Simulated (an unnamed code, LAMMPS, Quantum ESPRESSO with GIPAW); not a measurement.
# From 31P NMR to local structure in P6Ba2Sr2O19

The model is a phosphate glass of 29 atoms, P6Ba2Sr2O19, relaxed by DFT. Its 31P parameters were calculated by GIPAW (PBE, shifts against 85 % H3PO4).

Simulated spectrum: 31P MAS at 20 kHz, 20 T (345.0 MHz), lines broadened by 4 ppm; rigid lattice, with dipolar and J couplings left out.

δ (ppm), intensity and a bar:
```
      141       0.00 
      132       0.00 
      123       0.00 
      114       0.02 #
      105       0.03 #
       96       0.00 
       87       0.01 
       78       0.00 
       69       0.00 
       59       0.02 #
       50       0.07 ##
       48       0.13 ####
       41       0.02 
       32       0.01 
       26       0.18 ######
       23       0.08 ##
       14       0.00 
        5       0.02 
       -2       0.51 ###############
       -4       0.23 #######
      -10       1.00 ##############################
      -13       0.70 #####################
      -22       0.02 #
      -31       0.67 ####################
      -40       0.01 
      -49       0.00 
      -58       0.07 ##
      -60       0.09 ###
      -67       0.18 #####
      -68       0.18 #####
      -76       0.01 
      -85       0.03 #
      -90       0.12 ####
      -95       0.01 
     -104       0.00 
     -113       0.00 
     -122       0.00 
     -131       0.00 
     -140       0.00 
     -149       0.04 #
     -158       0.00 
     -167       0.00 
     -175       0.00
```

Well-separated maxima, weaker and overlapping ones left out (ppm: height): 48: 0.13, 26: 0.18, -2: 0.51, -10: 1.00, -31: 0.67, -60: 0.09, -68: 0.18, -90: 0.12. Spinning sidebands lie 58 ppm apart.

```
line  δ_iso (ppm)  span on the shift scale (ppm)
   1         -1.5                          139.9
   2         -9.0                          149.4
   3        -10.2                          136.9
   4        -13.6                          124.1
   5        -30.2                          157.7
   6        -32.8                          171.8
```

Which structural unit stands behind each line?

In the model: Q1: lines 1, 2, 3, 4; Q3: lines 5, 6. The classes stand apart in shift.

```
atom  surroundings   further  mean bond (Å)  bridge angle (°)  δ_iso (ppm)
  P3            Q1  next 1 P          1.585               133         -1.5
  P4            Q1  next 1 P          1.576               135         -9.0
  P2            Q1  next 1 P          1.574               132        -10.2
  P5            Q1  next 1 P          1.567               135        -13.6
  P6            Q3  next 3 P          1.558               133        -30.2
  P1            Q3  next 3 P          1.561               135        -32.8
```

The mean 31P shift falls with the number of bridging anions, by 11 ppm per bridge from Q1 to Q3, the order on which Qn assignments rest, though with so few atoms angles weigh in as well. A cell this small, quenched at 10 K/ps, samples local units but gives no reliable shares of them. Spin-orbit coupling is missing, which matters for the heavy atoms and their light neighbours. The k mesh (2×2×2, shifted) is coarse and was not converged for this cell. The reference line of 31P has a scatter of 0.93 ppm.

Wall times in the study that this comes from, which may hold more runs than are used here (PBE, Ba2Sr2P6O19, 29 atoms, k-mesh 2×2×2, cutoff 50 Ry), all on 4 MPI ranks of Arm Neoverse V1, shared host:

| program | run | wall time |
| --- | --- | --- |
| Quantum ESPRESSO's pw.x | SCF | 7 min |
| Quantum ESPRESSO's gipaw.x | NMR shieldings | 51 min |

Each time is that of one step. Some steps read the files of earlier runs, which need not all be listed here.

[Logs are printed without paths, hosts, clocks, repeated set-up lines and the standing remarks that a program may print on its own settings, such as how far it seeks lower states.]

[Hosts, paths, dates, database ids (printed as entryN), source tags and the programs' standing remarks are cut or masked in the printed files.]

[Where a shifted k mesh is named, it is that of the shielding runs; field gradients and relaxations by the unnamed code can have run on the unshifted mesh.]

[This study's Quantum ESPRESSO runs used a patched development version (8.0dev).]
